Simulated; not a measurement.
# BaO (001) on SrMoO3(001): work function and capacitance

Wanted: Δφ, ε and EOT of BaO (001) on SrMoO3(001).

Program: an electronic-structure code. Level of theory: plane-wave DFT, PBE, built-in PAW. Results are calculated unless marked as measured.

## (1) Set-up

The cell holds 15 atoms: 3 Sr, 9 O and 3 Mo. Its edges and angles: a = 3.917 Å, b = 3.917 Å, c = 28.032 Å, α = 90.0°, β = 90.0°, γ = 90.0°. Vacuum lies along c.

## (2) The bare metal

The metal alone, strained to the film's lattice, gives the work function from which the change is counted. The dipole correction removes the false field that a one-sided slab makes across the periodic vacuum, so each face gets a flat vacuum level of its own.

File input.yaml:

```yaml
crystal:
  lattice:
    - [3.91737157, 0.0, 0.0]
    - [0.0, 3.91737157, 0.0]
    - [0.0, 0.0, 28.0315284028]
  atoms:
    - { symbol: Sr, position: [0.0, 0.0, 0.3210670453] }
    - { symbol: O, position: [0.5, 0.5, 0.3210670453] }
    - { symbol: Mo, position: [0.5, 0.5, 0.3926402272] }
    - { symbol: O, position: [0.0, 0.5, 0.3926402272] }
    - { symbol: O, position: [0.5, 0.0, 0.3926402272] }
    - { symbol: Sr, position: [0.0, 0.0, 0.4642134091] }
    - { symbol: O, position: [0.5, 0.5, 0.4642134091] }
    - { symbol: Mo, position: [0.5, 0.5, 0.5357865909] }
    - { symbol: O, position: [0.0, 0.5, 0.5357865909] }
    - { symbol: O, position: [0.5, 0.0, 0.5357865909] }
    - { symbol: Sr, position: [0.0, 0.0, 0.6073597728] }
    - { symbol: O, position: [0.5, 0.5, 0.6073597728] }
    - { symbol: Mo, position: [0.5, 0.5, 0.6789329547] }
    - { symbol: O, position: [0.0, 0.5, 0.6789329547] }
    - { symbol: O, position: [0.5, 0.0, 0.6789329547] }
kpoints:
  mp_grid: { grid: [10, 10, 1] }
hamiltonian:
  xc: pbe
scf:
  occupations: { method: fermi_dirac, width: 0.1 }
  convergence: { dr2_threshold: 1.0e-09 }
efield:
  axis: 3
  dipole_correction: true
  ramp_position: 0.97
  ramp_width: 0.06
relax:
  f_tol: 0.01
  max_steps: 90
  constraints: [{ sites: [0, 1, 2, 3, 4, 5, 6] }]
output:
  write_potential: true
  write_density: true
  volumetric_format: npy
```

On the command line:

```console
$ dft run input.yaml --threads 4 --pin off --max-ram 12288MiB --backend cpu --events-out ev --progress --plain --runs-dir out
```

Numbers of over 12 decimals in the logs are rounded to 6 here.

What it wrote:

```text
Engine: dft, aarch64-unknown-linux-gnu
Pseudopotentials: kind: paw
Pseudopotential: Sr, paw, valence charge 10, recommended cutoff 420 eV (normal), Sr.paw
Pseudopotential: O, paw, valence charge 6, recommended cutoff 420 eV (normal), O.paw
Pseudopotential: Mo, paw, valence charge 14, recommended cutoff 420 eV (normal), Mo.paw
Functional definition: PBE
  parameter kappa = 0.804
  parameter beta = 0.066725
  exchange = pbe_x(kappa = kappa, mu = beta*pi^2/3)
  correlation = pbe_c(beta = beta)
Crystal: 15 atoms, lattice volume = 430.166 Å³
Basis set: ecut = 420 eV, 8525 PW (Γ), exchange–correlation on 54×54×384 points (8 copies of the dense FFT grid, shifted against one another)
Bands: 78, of which v1, the nominal top of the filled ones, is band 63 counted from 1 (62 counted from 0)
Symmetry: 8 space group operations
Space group: P4mm (ITA 99), of the structure as read, at distance tolerance 7.5e-5 Å
k-points: 21 of 100
Non-local potential: Sr, projectors of the file, l = 0: 3, l = 1: 2, l = 2: 2
Non-local potential: O, projectors of the file, l = 0: 2, l = 1: 2, l = 2: 1
Non-local potential: Mo, projectors of the file, l = 0: 3, l = 1: 2, l = 2: 2, l = 3: 1
PAW form: soft (Blöchl's): semilocal exchange-correlation on the pseudo side does not see the compensation charge
PAW one-centre angular grid: Sr, 110 points (default); XC on 64 Gauss nodes
PAW one-centre angular grid: O, 110 points (default); XC on 64 Gauss nodes
PAW one-centre angular grid: Mo, 590 points (default); XC on 64 Gauss nodes
Initial density: superposition of atomic densities (neutral atoms: chi_scale 0, normalization atom), corrected by the library's trained network
Initial wavefunctions: pseudopotential atomic-orbital guess
Functional: x = pbe(κ = 0.804, μ = 0.219515), c = pbe(β = 0.066725)
SCF iter   1: F=—  HF=-30618.921664 eV  |F-HF|=—  |Δ(HF+E_count)|=         —  Δρ=4.23e-3  dr2=4.40e-1  ethr=1.77e-3  p=-0.101 e·Å  D=-4.24e-2 V/Å  ΔV_dip=1.19 eV  dr2_dipole=3.22e-1  V_vac-E_F(+/−)=3.07/1.88 eV  ⟨swp⟩=14.1  Hψ=10062  notcnv=0  defer=7
efield: sawtooth ramp at fractional position 0.9700 (set: `efield.ramp_position`, or a place that a band, a saddle search or an elastic batch's reference lends), width 0.0600; the density the first Hamiltonian is built on has a dipole p = -0.101 e·Å; the dipole correction subtracts the counter field D = -4.24e-2 V/Å, which shifts the + side's vacuum level by +1.19 eV against the − side's; the planar-averaged density in the ramp window peaks in size at 2.9e-5 e/Å³
preconditioner: auto → LDOS  [metal: Δε(μ)=0.000 eV  Ē_g=12.362 eV  σ=0.100 eV  W_gap=0.00  n_scr=70 (ndim 8)  ℏωp=17.5 eV  f_vac=0.533  D(μ)=7.23/eV (n_scr^D=42)  β→1.0]
SCF iter   2: F=—  HF=-30618.910088 eV  |F-HF|=—  |Δ(HF+E_count)|=   1.16e-2  Δρ=2.12e-3  dr2=1.69e-2  ethr=3.49e-4  p=-0.066 e·Å  D=-2.77e-2 V/Å  ΔV_dip=0.78 eV  dr2_dipole=1.25e-3  V_vac-E_F(+/−)=2.80/2.02 eV  ⟨swp⟩=2.3  Hψ=2504  notcnv=0  defer=14
SCF iter   3: F=—  HF=-30618.909874 eV  |F-HF|=—  |Δ(HF+E_count)|=   2.14e-4  Δρ=1.13e-3  dr2=5.01e-3  ethr=1.34e-5  p=-0.057 e·Å  D=-2.39e-2 V/Å  ΔV_dip=0.67 eV  dr2_dipole=4.17e-4  V_vac-E_F(+/−)=2.73/2.06 eV  ⟨swp⟩=2.3  Hψ=3228  notcnv=0  defer=14
SCF iter   4: F=—  HF=-30618.908983 eV  |F-HF|=—  |Δ(HF+E_count)|=   8.91e-4  Δρ=1.84e-4  dr2=2.78e-4  ethr=3.98e-6  p=-0.057 e·Å  D=-2.41e-2 V/Å  ΔV_dip=0.68 eV  dr2_dipole=2.72e-6  V_vac-E_F(+/−)=2.74/2.07 eV  ⟨swp⟩=2.0  Hψ=2767  notcnv=0  defer=14
SCF iter   5: F=—  HF=-30618.909056 eV  |F-HF|=—  |Δ(HF+E_count)|=   7.36e-5  Δρ=7.23e-5  dr2=4.29e-5  ethr=2.20e-7  p=-0.055 e·Å  D=-2.33e-2 V/Å  ΔV_dip=0.65 eV  dr2_dipole=6.37e-8  V_vac-E_F(+/−)=2.74/2.08 eV  ⟨swp⟩=2.3  Hψ=2496  notcnv=0  defer=14
SCF iter   6: F=—  HF=-30618.911196 eV  |F-HF|=—  |Δ(HF+E_count)|=   2.14e-3  Δρ=2.32e-5  dr2=6.06e-6  ethr=3.41e-8  p=-0.054 e·Å  D=-2.29e-2 V/Å  ΔV_dip=0.64 eV  dr2_dipole=3.10e-6  V_vac-E_F(+/−)=2.73/2.09 eV  ⟨swp⟩=2.5  Hψ=3110  notcnv=0  defer=14
SCF iter   7: F=—  HF=-30618.911951 eV  |F-HF|=—  |Δ(HF+E_count)|=   7.56e-4  Δρ=1.66e-5  dr2=1.81e-6  ethr=4.81e-9  p=-0.054 e·Å  D=-2.26e-2 V/Å  ΔV_dip=0.63 eV  dr2_dipole=4.14e-7  V_vac-E_F(+/−)=2.73/2.10 eV  ⟨swp⟩=2.6  Hψ=2518  notcnv=0  defer=13
SCF iter   8: F=—  HF=-30618.911953 eV  |F-HF|=—  |Δ(HF+E_count)|=   1.28e-6  Δρ=9.36e-6  dr2=4.92e-7  ethr=1.44e-9  p=-0.053 e·Å  D=-2.24e-2 V/Å  ΔV_dip=0.63 eV  dr2_dipole=2.67e-8  V_vac-E_F(+/−)=2.73/2.11 eV  ⟨swp⟩=2.7  Hψ=2630  notcnv=0  defer=13
SCF iter   9: F=—  HF=-30618.911953 eV  |F-HF|=—  |Δ(HF+E_count)|=   2.25e-7  Δρ=3.94e-6  dr2=7.65e-8  ethr=3.90e-10  p=-0.053 e·Å  D=-2.24e-2 V/Å  ΔV_dip=0.63 eV  dr2_dipole=3.40e-9  V_vac-E_F(+/−)=2.73/2.11 eV  ⟨swp⟩=2.4  Hψ=2561  notcnv=0  defer=13
SCF iter  10: F=—  HF=-30618.911953 eV  |F-HF|=—  |Δ(HF+E_count)|=   2.94e-8  Δρ=1.24e-6  dr2=8.75e-9  ethr=6.07e-11  p=-0.053 e·Å  D=-2.23e-2 V/Å  ΔV_dip=0.63 eV  dr2_dipole=1.77e-9  V_vac-E_F(+/−)=2.73/2.11 eV  ⟨swp⟩=2.6  Hψ=2651  notcnv=0  defer=13
SCF iter  11: F=-30618.911953 eV  HF=-30618.911953 eV  |F-HF|=1.00e-9  |Δ(HF+E_count)|=   1.47e-9  Δρ=3.97e-7  dr2=7.38e-10  ethr=1.00e-12  p=-0.053 e·Å  D=-2.23e-2 V/Å  ΔV_dip=0.63 eV  dr2_dipole=4.33e-11  V_vac-E_F(+/−)=2.73/2.11 eV  ⟨swp⟩=8.1  Hψ=12420  notcnv=0
WARN: efield: at this solve's end the planar-averaged density reaches 1.30e-5 e/Å³ inside the ramp window [0.9343, 0.0657] (bound 1e-5 e/Å³); the window's nearer edge stands 7.16 Å from this solve's nearest atom along the axis. Its work functions, free energy, forces, stress, dipole, levels and responses can be off, and this figure does not tell by how much. A short vacuum, a low `basis.ecutwfc` or `basis.ecutrho_ratio` and negative occupations (`scf.occupations.method`) can put density there. See the manual's quickstart, § The vacuum guard
SCF 1 converged in 11 iterations: F = -30618.911953 eV  dr2 = 7.38e-10
  greatest PAW one-centre occupation: 0.998 electrons in one spin orbital (limit 2), on the Mo atom at site 2 (counted from 0), in its partial waves of l = 0
relax step   1: F+E_penalty+E_count = -30618.91195299 eV  Δ(F+E_penalty+E_count) = +0.000e0 eV  max|allowed force component| = 1.809e0 eV/Å  Δτ_max = 0.0000 Å  (11 SCF iters, accepted)
Initial density: handed on by an earlier stage of this run
Initial wavefunctions: those handed on with the density
iter 1 solved again at ethr=6.88e-4 eV; its pass at ethr=3.10e-3 eV (dr2=8.67e-1 eV) is discarded
[...]
efield: sawtooth ramp at fractional position 0.9700 (set: `efield.ramp_position`, or a place that a band, a saddle search or an elastic batch's reference lends), width 0.0600; the density the first Hamiltonian is built on has a dipole p = -0.065 e·Å; the dipole correction subtracts the counter field D = -2.73e-2 V/Å, which shifts the + side's vacuum level by +0.77 eV against the − side's; the planar-averaged density in the ramp window peaks in size at 1.4e-5 e/Å³
preconditioner: auto → LDOS  [metal: Δε(μ)=0.018 eV  Ē_g=12.432 eV  σ=0.100 eV  W_gap=0.04  n_scr=70 (ndim 8)  ℏωp=17.5 eV  f_vac=0.535  D(μ)=6.60/eV (n_scr^D=34)  β→1.0]
SCF iter   2: F=—  HF=-30619.012511 eV  |F-HF|=—  |Δ(HF+E_count)|=   2.13e-3  Δρ=2.66e-5  dr2=5.78e-6  ethr=2.84e-8  p=-0.065 e·Å  D=-2.73e-2 V/Å  ΔV_dip=0.76 eV  dr2_dipole=9.17e-7  V_vac-E_F(+/−)=2.87/2.10 eV  ⟨swp⟩=2.0  Hψ=3179  notcnv=0  defer=24
SCF iter   3: F=—  HF=-30619.013253 eV  |F-HF|=—  |Δ(HF+E_count)|=   7.42e-4  Δρ=7.15e-6  dr2=2.39e-7  ethr=4.58e-9  p=-0.065 e·Å  D=-2.73e-2 V/Å  ΔV_dip=0.76 eV  dr2_dipole=3.36e-8  V_vac-E_F(+/−)=2.87/2.10 eV  ⟨swp⟩=2.0  Hψ=2889  notcnv=0  defer=24
SCF iter   4: F=—  HF=-30619.013253 eV  |F-HF|=—  |Δ(HF+E_count)|=   8.85e-8  Δρ=3.05e-6  dr2=5.27e-8  ethr=1.90e-10  p=-0.065 e·Å  D=-2.73e-2 V/Å  ΔV_dip=0.76 eV  dr2_dipole=2.02e-9  V_vac-E_F(+/−)=2.87/2.10 eV  ⟨swp⟩=2.9  Hψ=3094  notcnv=0  defer=24
SCF iter   5: F=—  HF=-30619.013253 eV  |F-HF|=—  |Δ(HF+E_count)|=   5.03e-9  Δρ=1.34e-6  dr2=1.54e-8  ethr=4.18e-11  p=-0.065 e·Å  D=-2.73e-2 V/Å  ΔV_dip=0.76 eV  dr2_dipole=3.11e-9  V_vac-E_F(+/−)=2.87/2.10 eV  ⟨swp⟩=2.0  Hψ=2724  notcnv=0  defer=24
SCF iter   6: F=—  HF=-30619.013253 eV  |F-HF|=—  |Δ(HF+E_count)|=  3.20e-10  Δρ=3.38e-7  dr2=1.22e-9  ethr=1.22e-11  p=-0.065 e·Å  D=-2.73e-2 V/Å  ΔV_dip=0.76 eV  dr2_dipole=2.93e-10  V_vac-E_F(+/−)=2.87/2.10 eV  ⟨swp⟩=1.7  Hψ=2191  notcnv=0  defer=24
SCF iter   7: F=-30619.013253 eV  HF=-30619.013253 eV  |F-HF|=6.55e-11  |Δ(HF+E_count)|=  7.42e-10  Δρ=9.09e-8  dr2=1.01e-10  ethr=1.00e-12  p=-0.065 e·Å  D=-2.73e-2 V/Å  ΔV_dip=0.76 eV  dr2_dipole=5.25e-11  V_vac-E_F(+/−)=2.87/2.10 eV  ⟨swp⟩=9.0  Hψ=10338  notcnv=0
WARN: efield: at this solve's end the planar-averaged density reaches 1.36e-5 e/Å³ inside the ramp window [0.9343, 0.0657] (bound 1e-5 e/Å³); the window's nearer edge stands 7.14 Å from this solve's nearest atom along the axis. Its work functions, free energy, forces, stress, dipole, levels and responses can be off, and this figure does not tell by how much. A short vacuum, a low `basis.ecutwfc` or `basis.ecutrho_ratio` and negative occupations (`scf.occupations.method`) can put density there. See the manual's quickstart, § The vacuum guard
SCF 5 converged in 7 iterations: F = -30619.013253 eV  dr2 = 1.01e-10
relax step   5: F+E_penalty+E_count = -30619.01325265 eV  Δ(F+E_penalty+E_count) = -7.484e-6 eV  max|allowed force component| = 5.437e-3 eV/Å  Δτ_max = 0.0011 Å  (7 SCF iters, accepted)
NSCF: frozen V_eff on 21 k-points
the band table was solved once a step of the walk had ended and its energy, with any forces and stress, was formed, with the checks that follow a solve (8788 applications of the Hamiltonian). They found nothing against the state; the energy, forces and stress were not computed again (output.eigenvalues in the input reference)
WARN: The output density's exchange-correlation potential varies sharply where the density is thin. Do not read a vacuum level from v_tot or v_xc, or from such a field of the output density. On a cell that repeats whose density bears no net charge and no dipole along the vacuum's axis use v_es (v_loc + v_h of the components); under efield.dipole_correction with no amplitude use v_es + v_field, which holds any externa [...]
SCF converged after 7 iterations
Free energy (F): -30619.013253 eV
Harris-Foulkes:  -30619.013253 eV  (|F-HF|=6.55e-11)
Internal energy: -30618.798678 eV  (E = F + TS)
E sigma→0 (E₀):  -30618.905965 eV
Entropy (-TS):   -0.214575 eV (-14.305 meV/atom)
Fermi energy:    4.714658 eV
Dipole field:    D = -0.027266 V/Å  (p = -0.064818 e·Å, saw-weighted, corrected)
Work function:   Φ+ = 2.8655 eV   Φ− = 2.1012 eV
Levels:          The Fermi level and band energies are counted from a zero that moves with the ramp; work functions are not
Vacuum region:   at the solve's end the planar-averaged density reaches 1.36e-5 e/Å³ inside the ramp window [0.9343, 0.0657] (bound 1e-5 e/Å³)
--- Per-component energies (eV) ---
  E_band       = -1660.357803
  E_kinetic    = 3640.213566
  E_local      = -152349.111557  (includes V_loc(G=0)·N_el)
  E_nonlocal   = 1463.162072
  E_hartree    = 74240.165602
  E_xc         = -1736.682445
  E_vxc        = -2023.574836  (∫ρ·V_xc dr)
  E_paw        = -19108.572784  (= ΣΔE_a)
  E_vpaw       = -872.241146  (= ΣTr[D̂ρ^β])
  E_aug_tail   = 0.021992  (compensation charges beyond the density's cutoff)
  E_efield     = 0.000884  (sawtooth field / dipole correction)
  E_vefield    = 0.837940  (∫n·V_field dr)
  E_ewald      = 63232.003992
  E_smearing   = -0.214575  (= −TS)
  E_closure    = 0.000000  (closes the sum)
  Σ components = -30619.013253   (vs F -30619.013253, Δ=0.00e0)
--- Forces (eV/Å), atoms counted from 1 ---
  atom   1  Sr     0.00000000     0.00000000     0.62204447
  atom   2  O     -0.00000000     0.00000000    -0.81386774
  atom   3  Mo    -0.00000000    -0.00000000    -0.27376161
  atom   4  O     -0.00000000     0.00000000    -0.03658264
  atom   5  O     -0.00000000     0.00000000    -0.03658264
  atom   6  Sr     0.00000000     0.00000000     0.08763880
  atom   7  O      0.00000000    -0.00000000     0.44880893
  atom   8  Mo     0.00000000    -0.00000000     0.00543717
  atom   9  O      0.00000000     0.00000000    -0.00175918
  atom  10  O     -0.00000000    -0.00000000    -0.00175918
  atom  11  Sr    -0.00000000    -0.00000000    -0.00201022
  atom  12  O     -0.00000000    -0.00000000    -0.00299871
  atom  13  Mo     0.00000000    -0.00000000     0.00291980
  atom  14  O      0.00000000    -0.00000000     0.00124798
  atom  15  O     -0.00000000    -0.00000000     0.00124798
  max |Σ_I F_I| component: 2.32e-5 eV/Å
--- Band table (eV; the first three rows and the last of 21) ---
  k-point 0: bands = [... 59 lower, 1.0340, 2.7606, 2.8547, 3.0944, 3.0944, 3.1993, 4.1004, 4.1004, ... 11 higher]
  k-point 1: bands = [... 59 lower, 0.9742, 3.0695, 3.1234, 3.1849, 3.3286, 3.5408, 4.1104, 4.1738, ... 11 higher]
  k-point 2: bands = [... 59 lower, 1.0650, 3.1282, 3.8452, 3.8842, 3.9410, 4.1490, 4.2722, 4.4858, ... 11 higher]
  k-point 20: bands = [... 59 lower, 1.8574, 5.6671, 5.6671, 6.0231, 6.0231, 6.0370, 6.3280, 6.3280, ... 11 higher]
--- Relaxed structure (5 steps of the walk, 5 accepted, 0 SCFs on fresh bases) ---
  F+E_penalty+E_count = -30619.01325265 eV   max|allowed force component| = 5.437e-3 eV/Å
  atoms:
    - { symbol: Sr, position: [0.0, 0.0, 0.3210670453] }
    - { symbol: O, position: [0.500000, 0.500000, 0.3210670453] }
    - { symbol: Mo, position: [0.500000, 0.500000, 0.3926402272] }
    - { symbol: O, position: [0.0, 0.500000, 0.3926402272] }
    - { symbol: O, position: [0.500000, 0.0, 0.3926402272] }
    - { symbol: Sr, position: [0.0, 0.0, 0.4642134091] }
    - { symbol: O, position: [0.500000, 0.500000, 0.4642134091] }
    - { symbol: Mo, position: [0.500000, 0.500000, 0.535049] }
    - { symbol: O, position: [-4.562405126613438e-19, 0.500000, 0.535458] }
    - { symbol: O, position: [0.500000, 0, 0.535458] }
    - { symbol: Sr, position: [6.96498020294046e-18, 0.0, 0.612370] }
    - { symbol: O, position: [0.500000, 0.500000, 0.607248] }
    - { symbol: Mo, position: [0.500000, 0.500000, 0.677235] }
    - { symbol: O, position: [1.0480513854446319e-18, 0.500000, 0.679687] }
    - { symbol: O, position: [0.500000, 0, 0.679687] }
```

It took 1.8 min on 4 threads of Arm Neoverse V1, shared host; peak memory 1.3 GiB.

This run has no spin polarisation, although Mo can carry a moment.

Relaxation path:

```tsv
step	energy less that of the first step (eV)	largest force component (eV/Å)
1	0.0000	1.8086
2	-0.0832	0.4385
3	-0.1011	0.0724
4	-0.1013	0.0223
5	-0.1013	0.0054
```

The run keeps the 8 symmetry operations that it works with, so distortions that break them were not tested.

The atoms that moved most (Å):

```tsv
atom	dx	dy	dz	length
Sr11	0.000	0.000	0.140	0.140
Mo13	0.000	0.000	-0.048	0.048
O15	0.000	0.000	0.021	0.021
O14	0.000	0.000	0.021	0.021
Mo8	0.000	0.000	-0.021	0.021
O9	0.000	0.000	-0.009	0.009
O10	0.000	0.000	-0.009	0.009
```

Numbers from this step:

- energy at zero smearing: -30618.9060 eV
- work function, upper face: 2.866 eV
- work function, lower face: 2.101 eV
- dipole along the normal: -0.06482 e·Å
- step between the vacuum levels: 0.7643 eV

Running mean over 4.013 and then 2.77 Å of the planar mean; the ramp of the sawtooth is left out. Electron's electrostatic potential energy less the Fermi level against z:

```tsv
z (Å)	electron's electrostatic potential energy less the Fermi level (eV)
4	2.01
5	1.80
6	0.721
7	-1.46
8	-4.38
9	-7.25
10	-9.27
11	-10.2
12	-10.3
13	-10.3
14	-10.1
15	-9.97
16	-9.96
17	-9.99
18	-9.12
19	-6.87
20	-3.69
21	-0.375
22	1.84
23	2.79
24	2.86
```

The relaxation took 5 steps and lowered the energy by 0.10 eV; the largest force on the free atoms ends at 0.0054 eV/Å.

The work function of the upper face is 2.87 eV.

[end of part 1 of 5]

[Logs are printed without paths, hosts, clocks, repeated set-up lines and the standing remarks that a program may print on its own settings, such as how far it seeks lower states.]

[Hosts, paths, dates, database ids (printed as entryN), source tags and the programs' standing remarks are cut or masked in the printed files.]

[Maps of the electrostatic potential energy from the program leave out the sawtooth potential of an applied field or a dipole correction, so their vacuum need not be flat; planar profiles and work functions include it.]
